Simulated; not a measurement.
# Se on Cu(100), ontop start, 2x2 cell: photoemission fingerprints, part 2 of 3

Aim: how the adsorbate changes the work function, the valence spectrum and the core levels in Se on Cu(100), ontop start, 2x2 cell.

DFT, PBE, plane-wave PAW, scalar-relativistic; PAW set soft_1.

So far, work function, upper face (eV): step 2 (the clean face) 4.45; step 3 (relaxation) 5.32.

## Step 4: Layer-resolved bands, DOS and potential

This is the main run. States are solved along the surface zone's path and weighed by where they lie along the normal, since photoemission sees the top layers. The cell holds 4 small cells, so the bands are unfolded.

Contents of input.yaml:

```yaml
crystal:
  lattice:
    - [5.1335952314, 0.0, 0.0]
    - [0.0, 5.1335952314, 0.0]
    - [0.0, 0.0, 24.61]
  atoms:
    - { symbol: Se, position: [0.2476642228, 0.0, 0.6734932638] }
    - { symbol: Cu, position: [-0.0124004261, 0.0, 0.5984119262] }
    - { symbol: Cu, position: [0.5091801323, 0.0, 0.598531463] }
    - { symbol: Cu, position: [0.001606603, 0.5, 0.5997339011] }
    - { symbol: Cu, position: [0.4992309131, 0.5, 0.5994966522] }
    - { symbol: Cu, position: [0.2494668265, 0.2515507629, 0.5257285913] }
    - { symbol: Cu, position: [0.7495054825, 0.2514045823, 0.5263440681] }
    - { symbol: Cu, position: [0.2494668265, 0.7484492371, 0.5257285913] }
    - { symbol: Cu, position: [0.7495054825, 0.7485954177, 0.5263440681] }
    - { symbol: Cu, position: [0.0, 0.0, 0.452255181] }
    - { symbol: Cu, position: [0.5, 0.0, 0.452255181] }
    - { symbol: Cu, position: [0.0, 0.5, 0.452255181] }
    - { symbol: Cu, position: [0.5, 0.5, 0.452255181] }
    - { symbol: Cu, position: [0.25, 0.25, 0.378504673] }
    - { symbol: Cu, position: [0.75, 0.25, 0.378504673] }
    - { symbol: Cu, position: [0.25, 0.75, 0.378504673] }
    - { symbol: Cu, position: [0.75, 0.75, 0.378504673] }
    - { symbol: Cu, position: [0.0, 0.0, 0.304754165] }
    - { symbol: Cu, position: [0.5, 0.0, 0.304754165] }
    - { symbol: Cu, position: [0.0, 0.5, 0.304754165] }
    - { symbol: Cu, position: [0.5, 0.5, 0.304754165] }
kpoints:
  mp_grid: { grid: [8, 8, 1] }
scf:
  occupations: { method: fermi_dirac, width: 0.05 }
  n_extra_bands: 18
hamiltonian:
  xc: pbe
  pseudopotentials: { kind: paw, paw: { folder: soft_1 } }
output:
  forces: true
  write_potential: true
  volumetric_format: []
  dos:
    projected:
      site_lists:
        adsorbate: [0]
        layer_1: [1, 2, 3, 4]
        layer_2: [5, 6, 7, 8]
        layer_3: [9, 10, 11, 12]
        other_layers: [13, 14, 15, 16, 17, 18, 19, 20]
    de: 0.05
    e_range: [-30, 12]
    method: { smearing: { sigma: 0.15, scheme: gaussian } }
  eigenstates:
    kpoints:
      - [0.0, 0.0, 0.0]
      - [-0.07142857, -0.07142857, 0.0]
      - [-0.14285714, -0.14285714, 0.0]
      - [-0.21428571, -0.21428571, 0.0]
      - [-0.28571429, -0.28571429, 0.0]
      - [-0.35714286, -0.35714286, 0.0]
      # [... 24 more points ...]
      - [0.0, -0.2, 0.0]
      - [0.0, -0.1, 0.0]
    e_range: [-8.0, 4.0]
    unfold:
      supercell_matrix: [[2, 0, 0], [0, 2, 0], [0, 0, 1]]
      layers:
        axis: 3
        edges: [0.142219, 0.433817, 0.433917, 0.566093, 0.566193, 0.836027]
efield:
  axis: 3
  dipole_correction: true
```

Started as:

```bash
$ dft run input.yaml --threads 8 --pin off --max-ram 40960MiB --backend cuda --events-out ev --progress --plain --runs-dir out
```

Numbers of over 12 decimals in the logs are rounded to 6 here.

Output:

```text
[...]
concurrent solve slots: 7 of 8 are kept, ahead of what memory takes: no pass of the eigensolver takes more rounds on 7
[...]
Crystal: 21 atoms, lattice volume = 648.567 Å³
Basis set: ecut = 420 eV, 12715 PW (Γ), exchange–correlation on 72×72×360 points (8 copies of the dense FFT grid, shifted against one another)
Bands: 216, of which v1, the nominal top of the filled ones, is band 198 counted from 1 (197 counted from 0)
Symmetry: 2 space group operations
[...]
k-points: 25 of 64 (time reversal used)
[...]
SCF iter   1: F=—  HF=-137986.036374 eV  |F-HF|=—  |Δ(HF+E_count)|=         —  Δρ=1.56e-1  dr2=1.01e2  ethr=3.10e-3  p=-0.000 e·Å  D=-5.37e-6 V/Å  ΔV_dip=0.00 eV  dr2_dipole=1.41e0  V_vac-E_F(+/−)=4.39/4.39 eV  ⟨swp⟩=6.2  Hψ=21629  notcnv=0  defer=27
[...]
SCF iter   6: F=—  HF=-137968.899341 eV  |F-HF|=—  |Δ(HF+E_count)|=   2.08e-2  Δρ=2.43e-3  dr2=2.81e-2  ethr=1.24e-5  p=-0.116 e·Å  D=-3.23e-2 V/Å  ΔV_dip=0.79 eV  dr2_dipole=3.83e-3  V_vac-E_F(+/−)=5.34/4.55 eV  ⟨swp⟩=2.8  Hψ=10134  notcnv=0  defer=180
[...]
SCF 1 converged in 15 iterations: F = -137968.899281 eV  dr2 = 5.50e-8
[...]
SCF converged after 15 iterations
[...]
```

Wall time 9.7 s (1 × NVIDIA GB200 with 8 threads of Arm Neoverse V2, shared host); peak memory 3.9 GiB; 36 s of CPU time.

Reading the cycles: dr2 is the Hartree energy of the density residual (eV), the measure of convergence; HF is the Harris–Foulkes estimate of the energy, which meets the free energy F at convergence.

This step gave:

- free energy: -137968.8993 eV
- energy at zero smearing: -137968.8659 eV
- smearing term TS: 0.06668 eV
- Fermi energy: 3.305 eV
- share of occupied states in no projected shell: 0.0137 of the occupied states in the window
- DOS at the Fermi level: 7.995 states/eV/cell
- work function, upper face: 5.338 eV
- work function, lower face: 4.538 eV

A(k,E), total over k along the path and E. Zero: Fermi level.

Ten even steps from '_' (0.0 eV⁻¹) to '@' (15.0 eV⁻¹), each cell a mean:
```
____..________________________________________________________..______
::....____________________________________________________..__..__..::
__..________________________________________________________..__....__
______..________________________________________________....__::______
____..________________________________________..______::....::________
______________________________________________..____..::::..__________
______..________________________________________--==--::______________
__________..__________________________________..::......______________
----::::................................__..::::..__________....::----
%%%%@@@@##**======++****##%%%%%%%%##****######**++****++++****%%@@%%%%
========**@@@@@@##**##%%%%##%%####%%##**==================++**++======
....::::::::::==########**++++++****##%%%%%%##********++====--::::....
::::::::--==++==--====----------==--==++++****##%%##%%****==--::::::::
------======++****==::::::......::::::::::::::........----==----------
++++++++**==--::..----::::::::::::::::--::::::::....::::--==++++++++++
----::::....____..__..::::::..::::::..______....::::------::::::::----
__________....____..________..________....__..::::::__________________
____________..______....__________....____....________________________
______________....______..........______..____________________________
__________________..__________________..______________________________
________________..__..______________..__..____________________________
__________________..____..........____..______________________________
```
Columns: k along the path (Å⁻¹) from 0 to 4.18; rows upwards: E (eV) from -7.7 to 2.97.

A(k,E), top over k along the path and E. Zero: Fermi level.

Values in eV⁻¹, 12 rows by 16 columns, each cell a mean:
```
0.17 0.23 0.15 0.10 0.11 0.24 0.04 0.15 0.17 0.16 0.03 0.02 0.07 0.17 0.32 0.13
0.20 0.21 0.18 0.15 0.14 0.19 0.32 0.22 0.12 0.08 0.15 0.07 0.17 0.38 0.31 0.25
0.19 0.18 0.19 0.15 0.13 0.10 0.16 0.17 0.13 0.18 0.30 0.20 0.42 0.34 0.17 0.16
0.14 0.33 0.31 0.26 0.22 0.23 0.21 0.19 0.19 0.19 0.25 0.78 0.51 0.25 0.20 0.13
1.37 0.88 0.57 0.49 0.53 0.54 0.66 0.55 0.48 0.47 0.85 0.75 0.74 0.71 0.95 1.35
1.58 1.89 2.49 2.23 2.23 2.66 2.76 2.75 2.52 2.34 2.08 1.93 1.70 1.91 1.92 1.58
0.98 1.14 1.26 1.79 1.85 1.43 1.28 1.38 1.67 1.95 1.85 1.82 2.03 1.66 1.15 1.00
1.38 1.48 1.40 1.30 1.04 0.80 0.78 0.80 0.93 1.01 0.91 0.90 1.00 1.23 1.46 1.39
0.50 0.44 0.38 0.30 0.39 0.52 0.55 0.53 0.45 0.44 0.60 0.76 0.62 0.44 0.42 0.50
0.02 0.04 0.09 0.19 0.20 0.25 0.07 0.20 0.25 0.16 0.17 0.04 0.04 0.04 0.03 0.02
0.01 0.01 0.02 0.08 0.14 0.07 0.24 0.13 0.11 0.15 0.02 0.02 0.01 0.02 0.01 0.01
0.01 0.01 0.01 0.02 0.09 0.18 0.15 0.18 0.13 0.05 0.01 0.01 0.01 0.01 0.01 0.01
```
Columns: k along the path (Å⁻¹) from 0 to 4.18; rows upwards: E (eV) from -7.7 to 2.97.

A(k,E), middle over k along the path and E. Zero: Fermi level.

Ten even steps from '0' (0.0 eV⁻¹) to '9' (6.2 eV⁻¹), each cell a mean:
```
00100000000000000000010000000000000
21000000000000000000000000000000012
01000000000000000000001000000010210
00000000000000000000000000000102000
00100000000000000000000000011120000
00000000000000000000000000022100000
00010000000000000000000023320000000
00000000000000000000000021000000000
21001010110110100100001200000001112
99986433333456665444555544444557989
33445887666787877765333333322355433
11122123566765556777786545544432111
11212443344333333345667898866422221
22223357642211111122222111133322222
55657532233222222223221101123566655
44331100101221112210001122444233344
00000100000000100001101333100000000
00000010000000000100011000000000000
00000001000001011000100000000000000
00000000000000000000000000000000000
00000000100000000000100000000000000
00000000010010000001000000000000000
```
Columns: k along the path (Å⁻¹) from 0 to 4.18; rows upwards: E (eV) from -7.7 to 2.97.

A(k,E), bottom over k along the path and E. Zero: Fermi level.

Values in eV⁻¹, 12 rows by 16 columns, each cell a mean:
```
0.6 0.4 0.3 0.2 0.3 0.2 0.0 0.1 0.3 0.4 0.1 0.1 0.0 0.3 0.6 0.5
0.4 0.2 0.2 0.2 0.3 0.4 0.2 0.3 0.3 0.1 0.2 0.0 0.2 0.9 0.8 0.5
0.1 0.4 0.3 0.3 0.2 0.3 0.5 0.5 0.2 0.3 0.5 0.2 1.2 1.0 0.3 0.0
0.1 0.3 0.4 0.3 0.3 0.3 0.3 0.2 0.3 0.2 0.4 2.0 1.1 0.2 0.1 0.1
1.8 1.3 0.9 0.9 1.0 1.2 1.9 1.5 1.2 0.9 1.5 0.6 0.4 0.7 1.3 1.8
4.1 4.5 5.1 4.8 4.5 5.2 4.9 5.1 4.7 4.2 3.6 3.7 3.9 4.3 4.6 4.1
1.2 1.6 2.2 2.8 3.6 3.2 3.0 3.1 3.7 4.7 4.6 4.6 3.9 2.5 1.5 1.3
2.6 2.9 2.8 2.8 2.1 1.2 1.0 1.1 1.3 1.5 1.2 1.1 2.0 2.8 3.1 2.6
1.6 1.3 0.9 0.6 0.6 1.1 1.2 1.2 0.9 0.7 1.1 1.6 1.4 1.1 1.2 1.6
0.1 0.0 0.3 0.5 0.3 0.4 0.1 0.3 0.4 0.3 0.6 0.1 0.1 0.0 0.0 0.1
0.0 0.0 0.0 0.3 0.4 0.1 0.4 0.2 0.3 0.5 0.1 0.0 0.0 0.0 0.0 0.0
0.0 0.0 0.0 0.1 0.4 0.5 0.4 0.5 0.4 0.2 0.0 0.0 0.0 0.0 0.0 0.0
```
Columns: k along the path (Å⁻¹) from 0 to 4.18; rows upwards: E (eV) from -7.7 to 2.97.

Peaks of A(k,E) at the labelled points: for each region the eleven nearest the zero at most, each over 6 % of that point's highest, less those above the energy where the solved bands run out; weight and spread sum the levels within three half widths or 0.3 eV, so near peaks share levels. Peaks of the spectral function, the first 40 of 132 rows:

```tsv
point	weight on	E (eV)	A (1/eV)	weight near the peak	rms spread of levels (eV)
M	total	-2.36	8.763	2.112	0.105
M	total	-2.06	6.466	3.674	0.179
M	total	-1.94	10.82	5.052	0.161
M	total	-1.68	18.14	9.013	0.174
M	total	-1.58	15.22	7.541	0.115
M	total	-1.44	21.72	8.344	0.144
M	total	-1.24	8.181	5.186	0.158
M	total	-1.06	7.789	2.409	0.149
M	total	-0.78	2.345	1.283	0.116
M	total	2.16	7.672	1.845	0.046
M	total	2.24	6.955	1.845	0.046
M	top	-2.36	2.777	0.706	0.101
M	top	-2.06	1.797	0.826	0.163
M	top	-1.94	1.149	0.76	0.179
M	top	-1.68	2.184	0.848	0.127
M	top	-1.58	2.523	0.819	0.125
M	top	-1.24	6.05	1.085	0.06
M	top	-0.78	1.788	0.266	0.034
M	top	1.02	1.013	0.194	0.07
M	top	1.7	0.493	0.073	0
M	top	2.16	0.99	0.212	0.044
M	top	2.24	0.711	0.212	0.044
M	middle	-4.2	8.575	1.764	0.062
M	middle	-3.8	4.068	0.884	0.121
M	middle	-3.38	0.985	0.659	0.118
M	middle	-3.14	3.162	0.787	0.145
M	middle	-2.86	1.007	0.682	0.136
M	middle	-2.36	2.118	0.469	0.099
M	middle	-1.94	5.05	2.112	0.148
M	middle	-1.68	7.297	4.242	0.188
M	middle	-1.44	13.13	3.45	0.115
M	middle	2.16	3.497	0.838	0.046
M	middle	2.24	3.137	0.838	0.046
M	bottom	-3.14	3.562	0.801	0.136
M	bottom	-2.86	0.96	0.723	0.13
M	bottom	-2.36	3.866	0.936	0.11
M	bottom	-2.12	2.109	1.66	0.196
M	bottom	-1.94	4.614	2.178	0.161
M	bottom	-1.68	8.658	3.921	0.163
M	bottom	-1.58	7.722	3.256	0.103
```

The DOS has structure finer than the step of the table below, so its rows give means over 0.5 eV, whole bins alone (the curve runs from -14.4 to 4.58 eV). Peaks (eV: height): total -2.83: 76.9, -1.62: 94.3; Cu 3d -1.62: 91.9; Cu 4s -5.83: 4.07, -4.83: 4.56, -0.03: 3.23, 0.88: 3.45; Se 4p -3.42: 1.61, -0.93: 1.80; Cu 4p* -2.92: 1.10, 0.07: 1.54, 2.58: 3.88, 3.77: 3.90.

* holds the states left over by the projection beside any projected weight of its own. The DOS by E, zero at the Fermi level; means over each step; values in states/eV/cell:

```tsv
E (eV)	total	Cu 3d	Cu 4s	Se 4p	Cu 4p*	Se 4s
-13.5	0	0	0	0	0	0
-13.0	0.0292	8.7e-4	0.00310	2.1e-4	3.7e-5	0.0250
-12.5	3.73	0.113	0.383	0.0266	0.00494	3.20
-12.0	0.237	0.00728	0.0237	0.00169	3.2e-4	0.204
-11.5	0	0	0	0	0	0
-11.0	0	0	0	0	0	0
-10.5	0	0	0	0	0	0
-10.0	0	0	0	0	0	0
-9.5	0	0	8.8e-5	0	0	0
-9.0	0.310	6.0e-4	0.305	2.7e-4	0.00153	0.00248
-8.5	1.05	0.00495	1.03	0.00105	0.00722	0.00720
-8.0	1.24	0.0178	1.20	0.00196	0.0132	0.00759
-7.5	2.28	0.0701	2.15	0.00869	0.0345	0.0244
-7.0	2.33	0.132	2.13	0.0119	0.0416	0.0205
-6.5	2.75	0.272	2.39	0.0175	0.0549	0.0166
-6.0	4.11	0.734	3.19	0.0489	0.0987	0.0347
-5.5	5.33	1.55	3.52	0.0851	0.137	0.0372
-5.0	10.4	5.77	4.17	0.187	0.213	0.0412
-4.5	22.4	17.7	3.93	0.477	0.309	0.0556
-4.0	40.9	37.2	2.42	0.634	0.540	0.0376
-3.5	46.6	43.7	0.894	1.29	0.700	0.0426
-3.0	66.1	62.5	1.54	1.07	0.989	0.0253
-2.5	70.2	67.3	1.34	0.802	0.735	0.0169
-2.0	80.3	77.9	1.37	0.508	0.460	0.0166
-1.5	67.2	64.3	1.86	0.683	0.315	0.00543
-1.0	12.5	8.09	2.37	1.57	0.513	0.00327
-0.5	8.13	3.40	2.60	1.32	0.819	0.00373
0.0	7.57	2.30	3.07	0.804	1.39	0.00772
0.5	5.53	1.23	2.56	0.417	1.32	0.00869
1.0	6.85	1.12	2.99	0.408	2.31	0.0102
1.5	6.28	0.768	2.53	0.334	2.64	0.0109
2.0	5.40	0.484	1.97	0.170	2.77	0.00971
2.5	6.14	0.436	2.00	0.152	3.54	0.00979
3.0	4.84	0.276	1.60	0.100	2.86	0.00490
3.5	6.30	0.337	2.49	0.0655	3.41	0.00570
4.0	6.39	0.277	2.46	0.0844	3.56	0.00727
```

This run's widths, added to any smearing of the DOS itself: Gaussian 0.45 eV, Lorentzian 0.1 eV. Intensity against binding energy, zero at the Fermi level; values in % of the maximum within 13 eV:

```tsv
binding energy (eV)	21.2 eV	60 eV	900 eV	1486.7 eV	8047.8 eV
-1.0	0.831	0.413	0.435	0.462	0.435
-0.5	2.00	0.714	0.770	0.856	1.13
0.0	18.7	3.46	4.08	5.15	11.8
0.5	48.8	8.95	9.86	12.1	23.5
1.0	63.8	19.8	20.6	22.9	27.3
1.5	85.4	73.6	76.1	77.1	40.1
2.0	98.1	98.8	98.1	98.0	43.9
2.5	98.6	88.7	89.0	89.2	42.1
3.0	99.6	74.6	80.8	81.9	42.0
3.5	89.1	60.1	62.0	62.9	34.3
4.0	59.0	39.6	47.3	48.9	34.2
4.5	35.3	20.5	26.2	28.2	34.3
5.0	14.4	7.67	10.6	12.4	28.5
5.5	6.04	2.92	4.24	5.73	22.8
6.0	3.36	1.64	2.51	3.78	19.4
6.5	1.66	0.882	1.48	2.41	14.5
7.0	1.12	0.622	1.12	1.97	13.2
7.5	0.803	0.474	0.910	1.69	12.2
8.0	0.434	0.278	0.551	1.02	7.44
8.5	0.305	0.208	0.423	0.795	5.91
9.0	0.196	0.143	0.224	0.367	2.27
9.5	0.137	0.108	0.121	0.148	0.429
10.0	0.115	0.100	0.105	0.128	0.345
10.5	0.0996	0.102	0.102	0.130	0.408
11.0	0.0871	0.122	0.114	0.160	0.634
11.5	-	0.220	0.186	0.302	1.54
12.0	-	2.41	1.85	3.44	20.8
12.5	-	11.0	8.33	15.7	95.8
13.0	-	1.25	0.962	1.78	10.7
13.5	-	0.163	0.135	0.224	1.17
14.0	-	0.0849	0.0750	0.113	0.503
```

Maxima picked by a test of local sharpness, so broad peaks and shoulders can be missing; peaks within 0.45 eV of a curve's cut are left out. Valence peaks, by row:

```tsv
photon energy (eV)	binding energy (eV)	height (% of the maximum within 13 eV)	main shell	its share (%)
21.2	2.85	100	Cu 3d	66.8
21.2	1.85	98.94	Cu 3d	81.11
60	12.45	11.44	Se 4s	94.74
60	1.9	100	Cu 3d	99.33
900	12.45	8.701	Se 4s	94.24
900	1.85	100	Cu 3d	98.37
1487	12.45	16.39	Se 4s	95.85
1487	1.85	100	Cu 3d	97.08
8048	12.45	100	Se 4s	97.46
8048	4.2	35.59	Cu 4s	48.67
8048	2.8	42.92	Cu 3d	64.26
8048	1.8	45.17	Cu 3d	72.22
```

From the Fermi level. Table of planar mean, electrostatic potential by z:

```tsv
z (Å)	planar mean, electrostatic potential (eV)
0.0	4.85
0.5	4.69
1.0	4.54
1.5	4.54
2.0	4.54
2.5	4.54
3.0	4.54
3.5	4.54
4.0	4.53
4.5	4.52
5.0	4.48
5.5	4.32
6.0	3.76
6.5	1.68
7.0	-8.04
7.5	-16.3
8.0	-8.37
8.5	-2.34
9.0	-13.0
9.5	-15.2
10.0	-4.36
10.5	-5.50
11.0	-15.8
11.5	-11.8
12.0	-2.05
12.5	-9.93
13.0	-16.5
13.5	-7.28
14.0	-3.42
14.5	-14.3
15.0	-13.9
15.5	-2.14
16.0	1.11
16.5	2.13
17.0	2.38
17.5	4.08
18.0	5.06
18.5	5.28
19.0	5.32
19.5	5.33
20.0	5.34
20.5	5.34
21.0	5.34
21.5	5.34
22.0	5.34
22.5	5.34
23.0	5.34
23.5	5.21
24.0	5.05
```

Shapes are the site's partial DOS without matrix elements, which overweights lines from ligand s bands. The intensity by emission energy less the core level's binding energy, zero at the Fermi level; read off at these points; values in % of the unpolarised maximum:

```tsv
emission energy less the core level's binding energy (eV)	Se K-beta valence	Se K-beta valence, E along x	Se K-beta valence, E along y	Se K-beta valence, E along z	Se L3-N1	Cu L-alpha
-14.00	2.20	2.01	1.85	2.73	14.4	0.237
-13.50	2.51	2.20	2.02	3.28	30.5	0.266
-13.00	2.86	2.42	2.22	3.93	66.9	0.317
-12.50	3.19	2.67	2.44	4.44	99.3	0.377
-12.00	3.43	2.96	2.70	4.62	76.0	0.391
-11.50	3.66	3.31	3.01	4.64	36.2	0.404
-11.00	3.96	3.72	3.37	4.77	16.7	0.446
-10.50	4.39	4.22	3.80	5.14	9.19	0.505
-10.00	4.98	4.83	4.32	5.77	5.89	0.581
-9.50	5.75	5.58	4.97	6.69	4.25	0.678
-9.00	6.77	6.54	5.78	7.96	3.45	0.805
-8.50	8.11	7.78	6.82	9.72	3.14	0.978
-8.00	9.92	9.42	8.18	12.1	3.15	1.23
-7.50	12.4	11.6	10.0	15.4	3.35	1.60
-7.00	15.8	14.7	12.5	20.0	3.48	2.18
-6.50	20.6	19.1	16.1	26.4	3.67	3.17
-6.00	27.4	25.4	21.3	35.3	4.13	5.04
-5.50	36.8	34.5	28.9	47.0	4.59	9.04
-5.00	49.4	47.2	39.5	61.3	4.93	17.9
-4.50	64.3	63.7	53.0	76.2	5.07	33.7
-4.00	79.5	82.7	67.3	88.5	4.74	52.5
-3.50	91.5	99.5	79.4	95.5	4.14	69.9
-3.22	95.6	106	84.6	96.6	3.74	79.5
-3.00	97.4	108	88.0	96.2	3.41	86.4
-2.82	98.1	109	90.5	95.1	3.14	91.3
-2.50	98.3	108	94.8	92.1	2.68	97.4
-2.00	98.4	106	103	86.4	2.05	98.4
-1.50	99.8	106	112	81.0	1.48	75.5
-1.32	100.0	106	115	79.0	1.32	61.6
-1.00	98.4	104	116	74.6	1.09	38.1
-0.50	88.4	92.2	107	64.7	0.864	16.7
0.00	70.2	72.0	86.0	51.3	0.677	8.32
0.50	50.7	51.4	62.0	37.6	0.498	4.55
1.00	35.4	35.8	42.9	26.8	0.381	2.87
```

Shapes are the site's partial DOS without matrix elements, which overweights lines from ligand s bands. Emission peaks, by row:

```tsv
line	energy (eV)	height (%)
Se K-beta valence	-1.35	100
Se K-beta valence, E along x	-2.8	108.6
Se K-beta valence, E along y	-1.05	116.4
Se K-beta valence, E along z	-3.2	96.65
Se L3-N1	-12.45	100
Cu L-alpha	-2.2	100
```

(Continued in part 3 of 3.)

[Logs are printed without paths, hosts, clocks, repeated set-up lines and the standing remarks that a program may print on its own settings, such as how far it seeks lower states.]

[Hosts, paths, dates, database ids (printed as entryN), source tags and the programs' standing remarks are cut or masked in the printed files.]

[Maps of the electrostatic potential energy from the program leave out the sawtooth potential of an applied field or a dipole correction, so their vacuum need not be flat; work functions include it.]
